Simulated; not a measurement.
# Offsets and T(E) for GaSb/InP, part 3 of 5

Is the second crystal in GaSb/InP a barrier for electrons, for holes, or both? The lead is GaSb zinc blende(111) and the layer set into it InP zinc blende(111), on a common net of side 4.398 Å (+0.0 % and +4.4 % against typed lattice constants near PBE's). Layer spacings come from each crystal relaxed along the normal on that net, and the joins take bond lengths estimated from both crystals. The first steps treat the bulk crystals alone. r2SCAN has lattice constants of its own, so the true strain differs.

r2SCAN DFT, plane waves, PAW files (the session's first sound run).

So far. Step 5 (The bulk crystal and its band edges, strain 0, crystal …): The searched edges give 0.182 eV, against 0.196 eV on the mesh.

### 6. T(E) of the stack, stack GaSb 10 / InP 2, barrier thickness 3.62 Å

This step: r2SCAN DFT, plane waves, PAW files; ballistic transmission by layer matching, the first crystal as both leads.

System of this step: GaSb (10) / InP (2). The cell holds 12 atoms: 5 Sb, 5 Ga, 1 P and 1 In. Cell: a = 4.398 Å, b = 4.398 Å, c = 20.877 Å, α = 90.0°, β = 90.0°, γ = 120.0°. Regions: 0: GaSb, 10 atoms (5 Sb and 5 Ga); 1: InP, 2 atoms (1 P and 1 In). The structure's axis is c.

The layer is set into the first crystal, whose middle serves as both leads. T(E) is solved over a window about the lead's gap, at the wavevectors (0, 0) and (-0.0208, 0.0104).

input.yaml

```yaml
crystal:
  lattice:
    - [4.398, 0.0, 0.0]
    - [-2.199, 3.8087797258, 0.0]
    - [0.0, 0.0, 20.8771942343]
  atoms:
    - { symbol: Sb, position: [0.0, 0.0, 0.0] }
    - { symbol: Ga, position: [0.3333333333, 0.6666666667, 0.0410290566] }
    - { symbol: Sb, position: [0.3333333333, 0.6666666667, 0.1682555958] }
    - { symbol: Ga, position: [0.6666666667, 0.3333333333, 0.2092846524] }
    - { symbol: Sb, position: [0.6666666667, 0.3333333333, 0.3365111916] }
    - { symbol: Ga, position: [0.0, 0.0, 0.3775402483] }
    - { symbol: Sb, position: [0.0, 0.0, 0.5047667875] }
    - { symbol: Ga, position: [0.3333333333, 0.6666666667, 0.5457958441] }
    - { symbol: Sb, position: [0.3333333333, 0.6666666667, 0.6730223833] }
    - { symbol: Ga, position: [0.6666666667, 0.3333333333, 0.7140514399] }
    - { symbol: P, position: [0.6666666667, 0.3333333333, 0.8266329621] }
    - { symbol: In, position: [0.0, 0.0, 0.8625109162] }
kpoints:
  mp_grid: { grid: [6, 6, 1] }
scf:
  occupations: { method: fermi_dirac, width: 0.02585 }
  max_iter: 120
hamiltonian:
  xc: r2scan
output:
  eigenvalues: true
  transmission:
    leads: [[4, 6]]
    kpoints: [[0.0, 0.0], [-0.0208, 0.0104]]
    e_range: [-1.59, 2.11]
    de: 0.05
  write_potential: true
  write_density: true
  volumetric_format: npy
```

The run is started by

```
$ dft run input.yaml --threads 4 --pin off --max-ram 10240MiB --backend cpu --events-out ev --progress --plain --runs-dir out
```

Numbers of over 12 decimals in the logs are rounded to 6 here.

Log:

```text
[...]
Crystal: 12 atoms, lattice volume = 349.714 Å³
Basis set: ecut = 500 eV, 8765 PW (Γ), exchange–correlation on 144×144×640 points (64 copies of the dense FFT grid, shifted against one another)
Bands: 95, of which v1, the nominal top of the filled ones, is band 79 counted from 1 (78 counted from 0)
Symmetry: 6 space group operations
[...]
k-points: 7 of 36 (time reversal used)
[...]
SCF iter   1: F=—  HF=-57820.850872 eV  |F-HF|=—  |Δ(HF+E_count)|=         —  Δρ=7.64e-3  dr2=1.13e-1  dr2_τ=2.23e-2  ethr=1.77e-3  ⟨swp⟩=6.7  Hψ=2614  notcnv=0  defer=6
[...]
SCF iter   8: F=-57820.882811 eV  HF=-57820.882811 eV  |F-HF|=3.35e-8  |Δ(HF+E_count)|=   1.15e-7  Δρ=2.71e-6  dr2=6.37e-8  dr2_τ=7.76e-10  ethr=6.33e-11  ⟨swp⟩=11.1  Hψ=2871  notcnv=0
SCF 1 converged in 8 iterations: F = -57820.882811 eV  dr2 = 6.37e-8
[...]
transmission: 13 of 58 steps passed
transmission: 21 of 58 steps passed
[...]
transmission: 58 of 58 steps passed
SCF converged after 8 iterations
Free energy (F): -57820.882811 eV
[...]
Internal energy: -57820.881752 eV  (E = F + TS)
E sigma→0 (E₀):  -57820.882281 eV
Entropy (-TS):   -0.001060 eV (-0.088 meV/atom)
Fermi energy:    7.038679 eV
[...]
--- Band table (eV; the first three rows and the last of 7) ---
  k-point 0: bands = [... 75 lower, 6.6188, 6.9468, 6.9468, 6.9567, 7.0967, 7.4741, 7.6136, 7.7303, ... 12 higher]
  k-point 1: bands = [... 75 lower, 5.9472, 6.3792, 6.5639, 6.5861, 8.2960, 8.7192, 8.8137, 8.8772, ... 12 higher]
  k-point 2: bands = [... 75 lower, 5.5334, 5.7072, 5.7624, 6.0775, 8.1662, 8.4001, 8.4828, 8.6909, ... 12 higher]
  k-point 6: bands = [... 75 lower, 4.7609, 5.0520, 5.2122, 5.3225, 9.0453, 9.0864, 9.1553, 10.1876, ... 12 higher]
--- Transmission ---
  basis      : 169 plane waves across, 29 finite elements along
  points     : 2, as listed
  energies   : 75 from -1.590000 to 2.110000 eV about the Fermi level, 0.050000 eV apart; the leads are filled to 0.000000 eV, and channels, transmission and decay are at 0.010000 eV
  crystal 0  : Sb1Ga1, at the sites [4, 6], period 3.5127 Å, over 17.56 Å; its Hamiltonian steps by up to 18.9 meV
    offset         : up to 0.0000 Å between an atom of the period and one for which it stands
    channels       : 1.000000e0 a spin
    conductance    : none, the energies end too early or step too widely for 300 K: set another output.transmission.e_range or a lower de, or, where they end at an eighth of basis.ecutwfc, a higher one
  junction   : crystal 0 to crystal 0, 8.78 to 26.15 Å
    transmission   : 8.786068e-1 a spin
[...]
```

Run time: 27 s. Hardware: 4 threads of Arm Neoverse V2, shared host; peak memory 1.8 GiB; 1.7 min of CPU time.

Numbers from this step:

```yaml
free_energy: -57820.8828 eV
fermi_energy: 7.039 eV
potential_step_in_the_lower_lead: 18.9 meV
```

One spin. The transmission, mean over the listed wavevectors by energy, zero at the Fermi level:

| energy (eV) | transmission, mean over the listed wavevectors |
| --- | --- |
| -1.59 | 0.958 |
| -1.44 | 0.963 |
| -1.34 | 0.967 |
| -1.19 | 1.07 |
| -1.09 | 1.19 |
| -0.94 | 1.35 |
| -0.84 | 1.45 |
| -0.69 | 1.57 |
| -0.59 | 1.63 |
| -0.44 | 1.70 |
| -0.34 | 1.71 |
| -0.29 | 1.70 |
| -0.19 | 1.32 |
| -0.04 | 0.951 |
| 0.01 | 0.879 |
| 0.06 | 0.690 |
| 0.21 | 0 |
| 0.31 | 0.00115 |
| 0.46 | 0.655 |
| 0.56 | 0.944 |
| 0.71 | 1.03 |
| 0.81 | 1.04 |
| 0.96 | 0.960 |
| 1.11 | 0.460 |
| 1.21 | 0 |
| 1.36 | 0 |
| 1.46 | 0 |
| 1.61 | 0 |
| 1.71 | 0 |
| 1.86 | 0 |
| 1.96 | 0 |
| 2.11 | 0 |

Lower lead, k parallel (0, 0); values up to 1.5 1/Å, a degenerate pair printed once or twice; energies at which all values exceed this have no row. The Im kz of the slowest decaying states by energy, zero at the Fermi level:

| energy (eV) | decay 1 (Å⁻¹) | decay 2 (Å⁻¹) | decay 3 (Å⁻¹) | decay 4 (Å⁻¹) |
| --- | --- | --- | --- | --- |
| -1.59 | 0.358 | 0.935 | 1.11 | 1.22 |
| -1.44 | 0.267 | 0.894 | 1.10 | 1.21 |
| -1.29 | 0.115 | 0.854 | 1.08 | 1.21 |
| -1.14 | 0.812 | 1.07 | 1.20 | - |
| -0.99 | 0.770 | 1.06 | 1.20 | - |
| -0.84 | 0.727 | 1.05 | 1.19 | - |
| -0.69 | 0.681 | 1.04 | 1.18 | - |
| -0.54 | 0.634 | 1.02 | 1.18 | - |
| -0.39 | 0.583 | 1.01 | 1.17 | - |
| -0.24 | 0.528 | 0.997 | 1.16 | - |
| -0.09 | 0.466 | 0.983 | 1.15 | - |
| 0.01 | 0.0914 | 0.420 | 0.974 | 1.14 |
| 0.06 | 0.125 | 0.395 | 0.969 | 1.14 |
| 0.21 | 0.0122 | 0.185 | 0.308 | 0.955 |
| 0.31 | 0.212 | 0.232 | 0.945 | 1.12 |
| 0.46 | 0.241 | 0.930 | 1.11 | - |
| 0.61 | 0.262 | 0.915 | 1.10 | - |
| 0.76 | 0.277 | 0.899 | 1.09 | - |
| 0.91 | 0.288 | 0.883 | 1.08 | - |
| 1.06 | 0.294 | 0.866 | 1.06 | - |
| 1.21 | 0.0811 | 0.298 | 0.849 | 1.05 |
| 1.36 | 0.129 | 0.298 | 0.831 | 1.04 |
| 1.51 | 0.157 | 0.296 | 0.813 | 1.03 |
| 1.66 | 0.175 | 0.291 | 0.794 | 1.01 |
| 1.81 | 0.187 | 0.284 | 0.774 | 1.00 |
| 1.96 | 0.195 | 0.274 | 0.754 | 0.988 |
| 2.11 | 0.200 | 0.261 | 0.732 | 0.974 |

Lower lead, k parallel (0, 0). Re kz of states that move upwards against energy, zero at the Fermi level:

| energy (eV) | channel 1 (Å⁻¹) | channel 2 (Å⁻¹) | channel 3 (Å⁻¹) |
| --- | --- | --- | --- |
| -1.59 | -0.196 | - | - |
| -1.44 | -0.181 | - | - |
| -1.34 | -0.170 | - | - |
| -1.19 | -0.732 | -0.732 | -0.154 |
| -1.09 | -0.635 | -0.635 | -0.144 |
| -0.94 | -0.534 | -0.534 | -0.128 |
| -0.84 | -0.478 | -0.478 | -0.117 |
| -0.69 | -0.403 | -0.403 | -0.101 |
| -0.59 | -0.355 | -0.355 | -0.0898 |
| -0.44 | -0.286 | -0.286 | -0.0730 |
| -0.29 | -0.214 | -0.214 | -0.0557 |
| -0.19 | -0.159 | -0.159 | -0.0438 |
| -0.04 | -0.0248 | - | - |
| 0.01 | -0.0178 | - | - |
| 0.06 | -0.00933 | - | - |
| 0.21 | - | - | - |
| 0.31 | 0.0106 | - | - |
| 0.46 | -0.798 | 0.0352 | - |
| 0.56 | -0.665 | 0.0509 | - |
| 0.71 | -0.548 | 0.0763 | - |
| 0.81 | -0.484 | 0.0955 | - |
| 0.96 | -0.394 | 0.131 | - |
| 1.11 | -0.282 | 0.198 | - |
| 1.21 | - | - | - |
| 1.36 | - | - | - |
| 1.46 | - | - | - |
| 1.61 | - | - | - |
| 1.71 | - | - | - |
| 1.86 | - | - | - |
| 1.96 | - | - | - |
| 2.11 | - | - | - |

Lower lead, k parallel (-0.0208, 0.0104); values up to 1.5 1/Å, a degenerate pair printed once or twice; energies at which all values exceed this have no row. Table of Im kz of the slowest decaying states by energy, zero at the Fermi level:

| energy (eV) | decay 1 (Å⁻¹) | decay 2 (Å⁻¹) | decay 3 (Å⁻¹) | decay 4 (Å⁻¹) |
| --- | --- | --- | --- | --- |
| -1.390 | 0.205 | 0.891 | 1.09 | 1.21 |
| -1.190 | 0.837 | 1.08 | 1.21 | - |
| -0.990 | 0.781 | 1.06 | 1.20 | - |
| -0.790 | 0.724 | 1.05 | 1.19 | - |
| -0.590 | 0.663 | 1.03 | 1.18 | - |
| -0.390 | 0.597 | 1.01 | 1.17 | - |
| -0.190 | 0.0163 | 0.524 | 0.993 | 1.16 |
| 0.010 | 0.104 | 0.440 | 0.974 | 1.14 |
| 0.210 | 0.0231 | 0.189 | 0.334 | 0.955 |
| 0.410 | 0.169 | 0.234 | 0.935 | 1.12 |
| 0.610 | 0.262 | 0.915 | 1.10 | - |
| 0.810 | 0.281 | 0.894 | 1.09 | - |
| 1.010 | 0.291 | 0.872 | 1.07 | - |
| 1.210 | 0.0642 | 0.296 | 0.849 | 1.06 |
| 1.410 | 0.134 | 0.296 | 0.825 | 1.04 |
| 1.610 | 0.167 | 0.292 | 0.800 | 1.02 |
| 1.810 | 0.186 | 0.282 | 0.774 | 1.00 |
| 2.010 | 0.196 | 0.268 | 0.746 | 0.986 |

Lower lead, k parallel (-0.0208, 0.0104). The Re kz of states that move upwards by energy, zero at the Fermi level:

| energy (eV) | channel 1 (Å⁻¹) | channel 2 (Å⁻¹) | channel 3 (Å⁻¹) |
| --- | --- | --- | --- |
| -1.59 | -0.195 | - | - |
| -1.44 | -0.179 | - | - |
| -1.34 | -0.168 | - | - |
| -1.19 | -0.741 | -0.670 | -0.152 |
| -1.09 | -0.651 | -0.585 | -0.141 |
| -0.94 | -0.553 | -0.490 | -0.124 |
| -0.84 | -0.498 | -0.437 | -0.113 |
| -0.69 | -0.423 | -0.364 | -0.0957 |
| -0.59 | -0.376 | -0.318 | -0.0835 |
| -0.44 | -0.307 | -0.250 | -0.0638 |
| -0.29 | -0.235 | -0.179 | -0.0388 |
| -0.19 | -0.179 | -0.127 | - |
| -0.04 | -0.0573 | - | - |
| 0.01 | -0.0355 | - | - |
| 0.06 | -0.0199 | - | - |
| 0.21 | - | - | - |
| 0.31 | - | - | - |
| 0.46 | 0.0203 | - | - |
| 0.56 | -0.706 | 0.0402 | - |
| 0.71 | -0.574 | 0.0675 | - |
| 0.81 | -0.507 | 0.0871 | - |
| 0.96 | -0.416 | 0.122 | - |
| 1.11 | -0.315 | 0.176 | - |
| 1.21 | - | - | - |
| 1.36 | - | - | - |
| 1.46 | - | - | - |
| 1.61 | - | - | - |
| 1.71 | - | - | - |
| 1.86 | - | - | - |
| 1.96 | - | - | - |
| 2.11 | - | - | - |

At the listed wavevectors the lead's channels close after +0.06 eV and open again at +0.31 eV (grid energies). At +0.51 eV, 0.2 eV over the upper of these grid energies, the mean transmission is 0.88, and at -0.14 eV it is 1.3. In the worse lead the potential repeats within 19 meV, which the program lets pass.

### 7. Transmission through the layer, stack GaSb 10 / InP 4, barrier thickness 6.93 Å

System of this step: GaSb (10) / InP (4). The cell holds 14 atoms: 5 Sb, 5 Ga, 2 P and 2 In. Its edges and angles: a = 4.398 Å, b = 4.398 Å, c = 24.324 Å, α = 95.2°, β = 84.8°, γ = 120.0°. Regions: 0: GaSb, 10 atoms (5 Sb and 5 Ga); 1: InP, 4 atoms (2 P and 2 In). The structure's axis is c.

A thicker layer on the same net, with the same lead.

input.yaml

```yaml
crystal:
  lattice:
    - [4.398, 0.0, 0.0]
    - [-2.199, 3.8087797258, 0.0]
    - [2.199, -1.2695932419, 24.1908646938]
  atoms:
    - { symbol: Sb, position: [0.0, 0.0, 0.0] }
    - { symbol: Ga, position: [0.3215303711, 0.6784696289, 0.0354088866] }
    - { symbol: Sb, position: [0.2849306987, 0.7150693013, 0.1452079039] }
    - { symbol: Ga, position: [0.6064610699, 0.3935389301, 0.1806167904] }
    - { symbol: Sb, position: [0.5698613974, 0.4301386026, 0.2904158077] }
    - { symbol: Ga, position: [-0.1086082314, 0.1086082314, 0.3258246943] }
    - { symbol: Sb, position: [-0.1452079039, 0.1452079039, 0.4356237116] }
    - { symbol: Ga, position: [0.1763224673, 0.8236775327, 0.4710325982] }
    - { symbol: Sb, position: [0.1397227948, 0.8602772052, 0.5808316155] }
    - { symbol: Ga, position: [0.461253166, 0.538746834, 0.616240502] }
    - { symbol: P, position: [0.4288664732, 0.5711335268, 0.7134005803] }
    - { symbol: In, position: [-0.2481213212, 0.2481213212, 0.7443639636] }
    - { symbol: P, position: [-0.2834602735, 0.2834602735, 0.8503808206] }
    - { symbol: In, position: [0.039551932, 0.960448068, 0.881344204] }
kpoints:
  mp_grid: { grid: [6, 6, 1] }
scf:
  occupations: { method: fermi_dirac, width: 0.02585 }
  max_iter: 120
hamiltonian:
  xc: r2scan
output:
  eigenvalues: true
  transmission:
    leads: [[4, 6]]
    kpoints: [[0.0, 0.0], [-0.0208, 0.0104]]
    e_range: [-1.59, 2.11]
    de: 0.05
  write_potential: true
  write_density: true
  volumetric_format: npy
  elf: true
```

Log:

```text
Warning: crystal.symmetry: narrowed to the stabiliser of the k-point mesh — unitary ops 6 → 2; excluded 4 operations that carry a point of the 6×6×1 mesh (shift [0, 0, 0]) off the mesh (the run samples exactly the mesh kpoints.mp_grid names, as under crystal.symmetry.detect: false, and its converged state has the mesh's symmetry, not the crystal's; ε∞, the Born charges and the force constants of a linear response (`dielectric:` by the response, `phonons.method: dfpt`) are averaged over those of the crystal's operations that the state keeps within a tolerance, where `mesh_tensors`, `unaveraged_element` or `gamma_mean_max_change_ev_ang2` stands beside them; [rest of the remark cut]
[...]
Crystal: 14 atoms, lattice volume = 405.221 Å³
Basis set: ecut = 500 eV, 10193 PW (Γ), exchange–correlation on 144×144×720 points (64 copies of the dense FFT grid, shifted against one another)
Bands: 106, of which v1, the nominal top of the filled ones, is band 88 counted from 1 (87 counted from 0)
Symmetry: 2 space group operations
k-points: 13 of 36 (time reversal used)
[...]
SCF iter   1: F=—  HF=-64192.471423 eV  |F-HF|=—  |Δ(HF+E_count)|=         —  Δρ=7.53e-3  dr2=1.73e-1  dr2_τ=3.01e-2  ethr=1.77e-3  ⟨swp⟩=7.2  Hψ=5553  notcnv=0  defer=7
[...]
SCF iter   8: F=-64192.502983 eV  HF=-64192.502983 eV  |F-HF|=4.42e-8  |Δ(HF+E_count)|=   1.97e-7  Δρ=4.58e-6  dr2=5.44e-8  dr2_τ=3.11e-9  ethr=5.68e-11  ⟨swp⟩=10.4  Hψ=6905  notcnv=0
SCF 1 converged in 8 iterations: F = -64192.502983 eV  dr2 = 5.44e-8
[...]
transmission: 9 of 66 steps passed
transmission: 17 of 66 steps passed
[...]
transmission: 66 of 66 steps passed
SCF converged after 8 iterations
Free energy (F): -64192.502983 eV
[...]
Internal energy: -64192.502444 eV  (E = F + TS)
E sigma→0 (E₀):  -64192.502714 eV
Entropy (-TS):   -0.000538 eV (-0.038 meV/atom)
Fermi energy:    6.944630 eV
[...]
--- Band table (eV; the first three rows and the last of 13) ---
  k-point 0: bands = [... 84 lower, 6.5842, 6.7574, 6.8442, 6.8442, 7.0262, 7.1799, 7.4499, 7.6790, ... 14 higher]
  k-point 1: bands = [... 84 lower, 5.9202, 6.2780, 6.4776, 6.5147, 8.2224, 8.2810, 8.6024, 8.7408, ... 14 higher]
  k-point 2: bands = [... 84 lower, 5.5189, 5.6755, 5.7564, 5.9791, 8.0358, 8.2124, 8.3945, 8.6326, ... 14 higher]
  k-point 12: bands = [... 84 lower, 5.2801, 5.4635, 5.5267, 5.7130, 8.0740, 8.0946, 8.2348, 8.2791, ... 14 higher]
--- Transmission ---
  basis      : 169 plane waves across, 33 finite elements along
  points     : 2, as listed
[...]
channels       : 1.000000e0 a spin
[...]
junction   : crystal 0 to crystal 0, 8.78 to 29.46 Å
    transmission   : 5.205040e-1 a spin
[...]
```

The job ended after 49 s (4 threads; peak memory 2.3 GiB; 3.1 min of CPU time).

This step gave:

```
free energy                      : -64192.5030 eV
Fermi energy                     : 6.945 eV
potential step in the lower lead : 21.6 meV
```

One spin. Transmission, mean over the listed wavevectors against energy, zero at the Fermi level:

energy (eV), transmission, mean over the listed wavevectors and a bar:
```
    -1.59       0.93 ##########################
    -1.44       0.94 ##########################
    -1.34       0.91 #########################
    -1.19       1.00 ############################
    -1.09       1.04 #############################
    -0.94       1.06 ##############################
    -0.84       1.07 ##############################
    -0.69       1.08 ##############################
    -0.64       1.08 ##############################
    -0.59       1.08 ##############################
    -0.44       1.07 ##############################
    -0.29       1.02 ############################
    -0.19       0.69 ###################
    -0.09       0.93 ##########################
    -0.04       0.66 ##################
     0.01       0.52 ##############
     0.06       0.31 #########
     0.21       0.00 
     0.31       0.18 #####
     0.46       0.38 ###########
     0.56       0.46 #############
     0.71       0.53 ###############
     0.81       0.58 ################
     0.91       0.61 #################
     0.96       0.61 #################
     1.11       0.40 ###########
     1.21       0.00 
     1.36       0.00 
     1.46       0.00 
     1.61       0.00 
     1.71       0.00 
     1.86       0.00 
     1.96       0.00 
     2.11       0.00
```

Electrostatic potential energy in the ca plane at fractional y = 0.109, with atoms of Ga and Sb within 0.2 Å of it. With pseudopotentials it is smooth inside the atoms' cores, unlike the true potential.

Ten even steps from '0' (-23 eV) to '9' (11 eV), each cell a mean:
```
23773000158999999999999998778999987545789741
23672011148999999999999985335799987778899875
24773010148999999999999872001588755689999998
57886211268999999999999871000488610479999999
89998755689999999999999973000588610379999999
99999988889999999999999986324789753589999999
99999998888999877789999998877899987889999999
99999998778999765579999999999999988778899988
99999998878899753468999999999999986324789875
89999988888999864578999999999999974000588731
68998767889999876789999999999999973000378620
25886322589999998899999999999999985100488620
```
Columns run along c (16.0 Å, from fractional 0.34 to 1.00 of the cell; values clipped at the 3rd and 97th percentile), rows up along a (4.4 Å). Atoms in or near the plane, at fractional coordinates: Sb at (0.44, 0.85).

ELF in the ca plane at fractional y = 0.109, with atoms of Ga and Sb within 0.2 Å of it. It is the smooth field of the valence electrons, not physical close to the nuclei.

Ten even steps from '0' (0.00) to '9' (0.86), each cell a mean:
```
01376310145410012332100012222212455322225753
01376200035410000110000122222224688864223554
12476300135410000000000122222226899997411245
33466432345410000000000122211226988998510012
43345555566410122221000122222226987898510000
53112467776312345553100012223225899998510000
52000145543334555666310012222224689986310123
52000123333345654567520012221112466543222455
52100234433345654457620012211000233222224664
43223466654334554567620012211000122222225753
33345556776323455566520012211000122211225742
12466433466411245565310012221100232222225742
```
Columns run along c (16.0 Å, from fractional 0.34 to 0.99 of the cell), rows up along a (4.4 Å). Atoms in or near the plane, at fractional coordinates: Sb at (0.44, 0.85).

Valence density in the ca plane at fractional y = 0.109, with atoms of Ga and Sb within 0.2 Å of it. It is the smooth field of the valence electrons, not physical close to the nuclei.

Ten steps, logarithmic in the rise over the least value, from '0' (0 e/Å³) to '9' (16 e/Å³), each cell a mean:
```
94223687521000000000000001111000112333211235
94224799631000000000000012332111122221100122
63223698631000000000000014564211233321000011
22112455421000000000000024675322233321000000
11011233221000000000000013565322233321000000
00000112211000011100000012333211233321000000
00000011111001112211000001111101122221000000
00000001111111223321000000000000112221100011
00000011111111233321000000000000012343111122
10000111111101123321000000000000013565311235
21111222211000112221000000000000013565322247
42122344321000011110000000000000013455322247
```
Columns run along c (16.0 Å, from fractional 0.34 to 1.00 of the cell), rows up along a (4.4 Å). Atoms in or near the plane, at fractional coordinates: Sb at (0.44, 0.85).

At the listed wavevectors the lead's channels close after +0.06 eV and open again at +0.31 eV (grid energies). At +0.51 eV, 0.2 eV over the upper of these grid energies, the mean transmission is 0.43, and at -0.14 eV it is 0.76. In the worse lead the potential repeats within 22 meV, which the program lets pass.

(Part 3 of 5 ends here.)

[Logs are printed without paths, hosts, clocks, repeated set-up lines and the standing remarks that a program may print on its own settings, such as how far it seeks lower states.]

[Hosts, paths, dates, database ids (printed as entryN), source tags and the programs' standing remarks are cut or masked in the printed files.]
